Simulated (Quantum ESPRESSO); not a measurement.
**Carriers in BaCaS2 (invented, CuAu-ordered zincblende type)**

How do electrons and holes move in BaCaS2 (invented, CuAu-ordered zincblende type)? Find the band edges, their curvature and the transport coefficients against doping.

Main program and level: Quantum ESPRESSO 7.5; DFT PBE, scalar-relativistic, plane waves, SG15 norm-conserving pseudopotentials.

## Step 1: Set-up

It takes space group P-4m2 (No. 115, tetragonal). Conventional cell: a = 4.825 Å, b = 4.825 Å, c = 6.824 Å, α = 90.00°, β = 90.00°, γ = 90.00°. Ca has 4 S at 2.95 Å nearest. Nearest to Ba lie 4 S at 2.95 Å. S has 2 Ca at 2.95 Å and 2 Ba at 2.95 Å nearest. Farther neighbours and most contacts between anions are not listed.

As a file:

```cif
data_structure
_symmetry_space_group_name_H-M 'P 1'
_symmetry_Int_Tables_number 1
_cell_length_a 4.8255
_cell_length_b 4.8255
_cell_length_c 6.8243
_cell_angle_alpha 90.000
_cell_angle_beta 90.000
_cell_angle_gamma 90.000
_cell_volume 158.91
loop_
_atom_site_label
_atom_site_type_symbol
_atom_site_fract_x
_atom_site_fract_y
_atom_site_fract_z
_atom_site_occupancy
Ca1 Ca 0.00000 0.00000 0.00000 1
Ba2 Ba 0.50000 0.50000 0.50000 1
S3 S 0.00000 0.50000 0.25000 1
S4 S 0.50000 0.00000 0.75000 1
```

## Step 2: A first look on a coarse mesh

A coarse mesh with broad smearing shows cheaply whether there is a gap and how far the cell is from rest. The later settings follow from it.

Input file probe.in:

```
&CONTROL
  calculation = 'scf'
  prefix      = 'x'
  outdir      = './tmp'
  pseudo_dir  = './pseudo'
  tprnfor     = .true.
  tstress     = .true.
  verbosity   = 'high'
/
&SYSTEM
  ibrav       = 0
  nat         = 4
  ntyp        = 3
  ecutwfc     = 60.0
  occupations = 'smearing'
  smearing    = 'gaussian'
  degauss     = 0.01
/
&ELECTRONS
  conv_thr         = 1.0d-07
  mixing_beta      = 0.7
  electron_maxstep = 100
/
ATOMIC_SPECIES
 Ca     40.0780  Ca.upf
 Ba    137.3270  Ba.upf
 S      32.0600  S.upf
CELL_PARAMETERS angstrom
     4.825490000    0.000000000    0.000000000
     0.000000000    4.825490000    0.000000000
     0.000000000    0.000000000    6.824280000
ATOMIC_POSITIONS crystal
 Ca     0.000000000   0.000000000   0.000000000
 Ba     0.500000000   0.500000000   0.500000000
 S      0.000000000   0.500000000   0.250000000
 S      0.500000000   0.000000000   0.750000000
K_POINTS automatic
 4 4 4 0 0 0
```

Command:

```console
$ OMP_NUM_THREADS=1 mpirun -n 4 pw.x -nk 4 -in probe.in > probe.out
```

Log:

```text
Program PWSCF v.7.5

     This program is part of the open-source Quantum ESPRESSO suite
     for quantum simulation of materials; please cite
         "P. Giannozzi et al., J. Phys.:Condens. Matter 21 395502 (2009);
         "P. Giannozzi et al., J. Phys.:Condens. Matter 29 465901 (2017);
         "P. Giannozzi et al., J. Chem. Phys. 152 154105 (2020);
     in publications or presentations arising from this work. More details at

     Message from routine setup:
     using ibrav=0 with symmetry is DISCOURAGED, use correct ibrav instead

     G-vector sticks info
     --------------------
     sticks:   dense  smooth     PW     G-vecs:    dense   smooth      PW
     Sum        1597    1597    441                67411    67411   10203

     Using Slab Decomposition

     bravais-lattice index     =            0
     lattice parameter (alat)  =       9.1189  a.u.
     unit-cell volume          =    1072.3493 (a.u.)^3
     number of atoms/cell      =            4
     number of atomic types    =            3
     number of electrons       =        32.00
     number of Kohn-Sham states=           20
     kinetic-energy cutoff     =      60.0000  Ry
     charge density cutoff     =     240.0000  Ry
     scf convergence threshold =      1.0E-07
     mixing beta               =       0.7000
     number of iterations used =            8  plain     mixing
     Exchange-correlation= PBE
                           (   1   4   3   4   0   0   0)

     celldm(1)=   9.118855  celldm(2)=   0.000000  celldm(3)=   0.000000
     celldm(4)=   0.000000  celldm(5)=   0.000000  celldm(6)=   0.000000

     crystal axes: (cart. coord. in units of alat)
               a(1) = (   1.000000   0.000000   0.000000 )
               a(2) = (   0.000000   1.000000   0.000000 )
               a(3) = (   0.000000   0.000000   1.414215 )

     reciprocal axes: (cart. coord. in units 2 pi/alat)
               b(1) = (  1.000000  0.000000  0.000000 )
               b(2) = (  0.000000  1.000000  0.000000 )
               b(3) = (  0.000000  0.000000  0.707106 )

     PseudoPot. # 1 for Ca read from file:
     ./pseudo/Ca.upf
     Pseudo is Norm-conserving, Zval = 10.0
     Using radial grid of  602 points,  6 beta functions with:
                l(1) =   0
                l(2) =   0
                l(3) =   1
                l(4) =   1
                l(5) =   2
                l(6) =   2

     PseudoPot. # 2 for Ba read from file:
     ./pseudo/Ba.upf
     Pseudo is Norm-conserving, Zval = 10.0
     Using radial grid of  602 points,  8 beta functions with:
                l(1) =   0
                l(2) =   0
                l(3) =   1
                l(4) =   1
                l(5) =   2
                l(6) =   2
                l(7) =   3
                l(8) =   3

     PseudoPot. # 3 for S  read from file:
     ./pseudo/S.upf
     Pseudo is Norm-conserving, Zval =  6.0
     Using radial grid of  602 points,  4 beta functions with:
                l(1) =   0
                l(2) =   0
                l(3) =   1
                l(4) =   1

     atomic species   valence    mass     pseudopotential
     Ca               10.00    40.07800     Ca( 1.00)
     Ba               10.00   137.32700     Ba( 1.00)
     S                 6.00    32.06000     S ( 1.00)

      8 Sym. Ops. (no inversion) found

                                    s                        frac. trans.

      isym =  1     identity

 cryst.   s( 1) = (     1          0          0      )
                  (     0          1          0      )
                  (     0          0          1      )

 cart.    s( 1) = (  1.0000000  0.0000000  0.0000000 )
                  (  0.0000000  1.0000000  0.0000000 )
                  (  0.0000000  0.0000000  1.0000000 )

      isym =  2     180 deg rotation - cart. axis [0,0,1]

 cryst.   s( 2) = (    -1          0          0      )
                  (     0         -1          0      )
                  (     0          0          1      )

 cart.    s( 2) = ( -1.0000000  0.0000000  0.0000000 )
                  (  0.0000000 -1.0000000  0.0000000 )
                  (  0.0000000  0.0000000  1.0000000 )

      isym =  3     180 deg rotation - cart. axis [1,1,0]

 cryst.   s( 3) = (     0          1          0      )
                  (     1          0          0      )
                  (     0          0         -1      )

 cart.    s( 3) = (  0.0000000  1.0000000  0.0000000 )
                  (  1.0000000  0.0000000  0.0000000 )
                  (  0.0000000  0.0000000 -1.0000000 )

      isym =  4     180 deg rotation - cart. axis [1,-1,0]

 cryst.   s( 4) = (     0         -1          0      )
                  (    -1          0          0      )
                  (     0          0         -1      )

 cart.    s( 4) = (  0.0000000 -1.0000000  0.0000000 )
                  ( -1.0000000  0.0000000  0.0000000 )
                  (  0.0000000  0.0000000 -1.0000000 )

      isym =  5     inv. 180 deg rotation - cart. axis [0,1,0]

 cryst.   s( 5) = (     1          0          0      )
[...]
cart.    s( 5) = (  1.0000000  0.0000000  0.0000000 )
[...]
isym =  6     inv. 180 deg rotation - cart. axis [1,0,0]

 cryst.   s( 6) = (    -1          0          0      )
[...]
cart.    s( 6) = ( -1.0000000  0.0000000  0.0000000 )
[...]
isym =  7     inv.  90 deg rotation - cart. axis [0,0,-1]

 cryst.   s( 7) = (     0          1          0      )
                  (    -1          0          0      )
                  (     0          0         -1      )

 cart.    s( 7) = (  0.0000000 -1.0000000  0.0000000 )
                  (  1.0000000  0.0000000  0.0000000 )
                  (  0.0000000  0.0000000 -1.0000000 )

      isym =  8     inv.  90 deg rotation - cart. axis [0,0,1]

 cryst.   s( 8) = (     0         -1          0      )
                  (     1          0          0      )
                  (     0          0         -1      )

 cart.    s( 8) = (  0.0000000  1.0000000  0.0000000 )
                  ( -1.0000000  0.0000000  0.0000000 )
                  (  0.0000000  0.0000000 -1.0000000 )

   Cartesian axes

     site n.     atom                  positions (alat units)
         1        Ca     tau(   1) = (   0.0000000   0.0000000   0.0000000  )
         2        Ba     tau(   2) = (   0.5000000   0.5000000   0.7071075  )
         3        S      tau(   3) = (   0.0000000   0.5000000   0.3535537  )
         4        S      tau(   4) = (   0.5000000   0.0000000   1.0606612  )

   Crystallographic axes

[...]
occupation numbers
[...]
0.0000   0.0000   0.0000   0.0000

          k = 0.0000-0.5000 0.1768 (  8434 PWs)   bands (ev):

[...]
6.7513   7.0090   7.1892   7.2933

     occupation numbers
[...]
0.0000   0.0000   0.0000   0.0000

          k = 0.0000-0.5000-0.3536 (  8472 PWs)   bands (ev):

[...]
occupation numbers
[...]
k = 0.2500 0.2500 0.0000 (  8396 PWs)   bands (ev):

[...]
occupation numbers
[...]
k = 0.2500 0.2500 0.1768 (  8404 PWs)   bands (ev):

[...]
occupation numbers
[...]
k = 0.2500 0.2500-0.3536 (  8422 PWs)   bands (ev):

[...]
occupation numbers
[...]
k = 0.2500-0.5000 0.0000 (  8424 PWs)   bands (ev):

[...]
occupation numbers
[...]
k = 0.2500-0.5000 0.1768 (  8414 PWs)   bands (ev):

[...]
occupation numbers
[...]
k = 0.2500-0.5000-0.3536 (  8408 PWs)   bands (ev):

[...]
6.4600   6.4622   7.1269   7.1964

     occupation numbers
[...]
0.0000   0.0000   0.0000   0.0000

          k =-0.5000-0.5000 0.0000 (  8368 PWs)   bands (ev):

[...]
6.0383   6.0384   6.9930   7.1923

     occupation numbers
[...]
0.0000   0.0000   0.0000   0.0000

          k =-0.5000-0.5000 0.1768 (  8432 PWs)   bands (ev):

   -37.5846 -23.0390 -18.5596 -18.5515 -18.5515  -9.0045  -9.0045  -8.4078
    -6.6379  -6.6379   1.2120   1.7585   1.8701   2.3851   2.3851   2.5997
     6.0304   6.0304   6.9679   7.0875

     occupation numbers
     1.0000   1.0000   1.0000   1.0000   1.0000   1.0000   1.0000   1.0000
     1.0000   1.0000   1.0000   1.0000   1.0000   1.0000   1.0000   1.0000
     0.0000   0.0000   0.0000   0.0000

          k =-0.5000-0.5000-0.3536 (  8376 PWs)   bands (ev):

   -37.5846 -23.0390 -18.5596 -18.5515 -18.5515  -9.0038  -9.0038  -8.4095
    -6.6402  -6.6402   1.4988   1.5423   2.0562   2.2884   2.3999   2.3999
     6.0226   6.0226   6.9476   6.9942

     occupation numbers
     1.0000   1.0000   1.0000   1.0000   1.0000   1.0000   1.0000   1.0000
     1.0000   1.0000   1.0000   1.0000   1.0000   1.0000   1.0000   1.0000
     0.0000   0.0000   0.0000   0.0000

     the Fermi energy is     4.4705 ev

!    total energy              =    -166.64419887 Ry
     estimated scf accuracy    <       0.00000004 Ry
     smearing contrib. (-TS)   =      -0.00000000 Ry
     internal energy E=F+TS    =    -166.64419887 Ry

     The total energy is F=E-TS. E is the sum of the following terms:
     one-electron contribution =     -70.10941603 Ry
     hartree contribution      =      41.80488261 Ry
     xc contribution           =     -26.71235542 Ry
     ewald contribution        =    -111.62731004 Ry

     convergence has been achieved in   8 iterations

     Forces acting on atoms (cartesian axes, Ry/au):

     atom    1 type  1   force =     0.00000000    0.00000000    0.00000000
     atom    2 type  2   force =     0.00000000    0.00000000    0.00000000
     atom    3 type  3   force =     0.00000000    0.00000000   -0.04488331
     atom    4 type  3   force =     0.00000000    0.00000000    0.04488331
     The non-local contrib.  to forces
     atom    1 type  1   force =     0.00000000    0.00000000    0.00000000
     atom    2 type  2   force =     0.00000000    0.00000000    0.00000000
     atom    3 type  3   force =     0.00000000    0.00000000   -0.15040542
     atom    4 type  3   force =     0.00000000    0.00000000    0.15040542
     The ionic contribution  to forces
     atom    1 type  1   force =    -0.00000000   -0.00000000    0.00000000
     atom    2 type  2   force =    -0.00000000   -0.00000000    0.00000000
     atom    3 type  3   force =    -0.00000000   -0.00000000    0.00000000
     atom    4 type  3   force =    -0.00000000   -0.00000000   -0.00000000
     The local contribution  to forces
     atom    1 type  1   force =     0.00000000    0.00000000    0.00000000
     atom    2 type  2   force =     0.00000000    0.00000000    0.00000000
     atom    3 type  3   force =    -0.00000000    0.00000000    0.10587203
     atom    4 type  3   force =     0.00000000    0.00000000   -0.10587203
     The core correction contribution to forces
[...]
The Hubbard contrib.    to forces
     atom    1 type  1   force =     0.00000000    0.00000000    0.00000000
     atom    2 type  2   force =     0.00000000    0.00000000    0.00000000
     atom    3 type  3   force =     0.00000000    0.00000000    0.00000000
     atom    4 type  3   force =     0.00000000    0.00000000    0.00000000
     The SCF correction term to forces
     atom    1 type  1   force =    -0.00000000    0.00000000   -0.00000000
     atom    2 type  2   force =     0.00000000    0.00000000    0.00000000
     atom    3 type  3   force =     0.00000000    0.00000000   -0.00034992
     atom    4 type  3   force =     0.00000000   -0.00000000    0.00034992

     Total force =     0.063475     Total SCF correction =     0.000495

     Computing stress (Cartesian axis) and pressure

          total   stress  (Ry/bohr**3)                   (kbar)     P=      -13.55
  -0.00009188   0.00000000   0.00000000          -13.52        0.00        0.00
   0.00000000  -0.00009188   0.00000000            0.00      -13.52        0.00
   0.00000000   0.00000000  -0.00009257            0.00        0.00      -13.62

     kinetic stress (kbar)   4859.13      0.00      0.00
                                0.00   4859.13      0.00
                                0.00      0.00   4859.01

     local   stress (kbar)  -2256.91      0.00      0.00
                                0.00  -2256.91     -0.00
                                0.00     -0.00  -2252.88

     nonloc. stress (kbar)   1720.48     -0.00      0.00
                               -0.00   1720.48      0.00
                                0.00      0.00   1719.37

     hartree stress (kbar)   1912.57     -0.00     -0.00
                               -0.00   1912.57      0.00
                               -0.00      0.00   1909.66

     exc-cor stress (kbar)  -1144.44     -0.00      0.00
                               -0.00  -1144.44     -0.00
                                0.00     -0.00  -1144.43

     corecor stress (kbar)      0.00      0.00      0.00
                                0.00      0.00      0.00
                                0.00      0.00      0.00

     ewald   stress (kbar)  -5104.35     -0.00      0.00
                               -0.00  -5104.35      0.00
                                0.00      0.00  -5104.35

     hubbard stress (kbar)      0.00      0.00      0.00
                                0.00      0.00      0.00
                                0.00      0.00      0.00

     DFT-D   stress (kbar)      0.00      0.00      0.00
[...]
XDM     stress (kbar)      0.00      0.00      0.00
[...]
dft-nl  stress (kbar)      0.00      0.00      0.00
                                0.00      0.00      0.00
                                0.00      0.00      0.00

     TS-vdW  stress (kbar)      0.00      0.00      0.00
                                0.00      0.00      0.00
                                0.00      0.00      0.00

     MDB     stress (kbar)      0.00      0.00      0.00
                                0.00      0.00      0.00
                                0.00      0.00      0.00

     3D-RISM stress (kbar)      0.00      0.00      0.00
                                0.00      0.00      0.00
                                0.00      0.00      0.00

     Writing all to output data dir ./tmp/x.save/ :
     XML data file, charge density, pseudopotentials, collected wavefunctions

   JOB DONE.
```

Run time: 13 s. Hardware: 4 MPI ranks of Intel Xeon Platinum 8375C at 2.90GHz (Ice Lake), shared host; peak memory 0.12 GiB; 51 s of CPU time.

A gap read on the k-mesh alone can miss the band edges.

This step gave:

* free energy: -2267.3098 eV
* energy per atom: -566.8275 eV
* volume per atom: 39.73 Å³
* pressure: -1.355 GPa
* gap on the ground-state mesh: 2.469 eV

Force by atom:

| atom | x (eV/Å) | y (eV/Å) | z (eV/Å) | size |
| --- | --- | --- | --- | --- |
| Ca1 | 0.00 | 0.00 | 0.00 | 0.00 |
| Ba2 | 0.00 | 0.00 | 0.00 | 0.00 |
| S3 | 0.00 | 0.00 | -1.15 | 1.15 |
| S4 | 0.00 | 0.00 | 1.15 | 1.15 |

The cell starts stretched (-1.4 GPa), and the mesh shows a gap of 2.47 eV.

[end of part 1 of 7]

[Launcher and loader lines and one remark on files are left out of these logs.]

[Logs are printed without paths, hosts, clocks, repeated set-up lines and the standing remarks that a program may print on its own settings, such as how far it seeks lower states.]

[Hosts, paths, dates, database ids (printed as entryN), source tags and the programs' standing remarks are cut or masked in the printed files.]
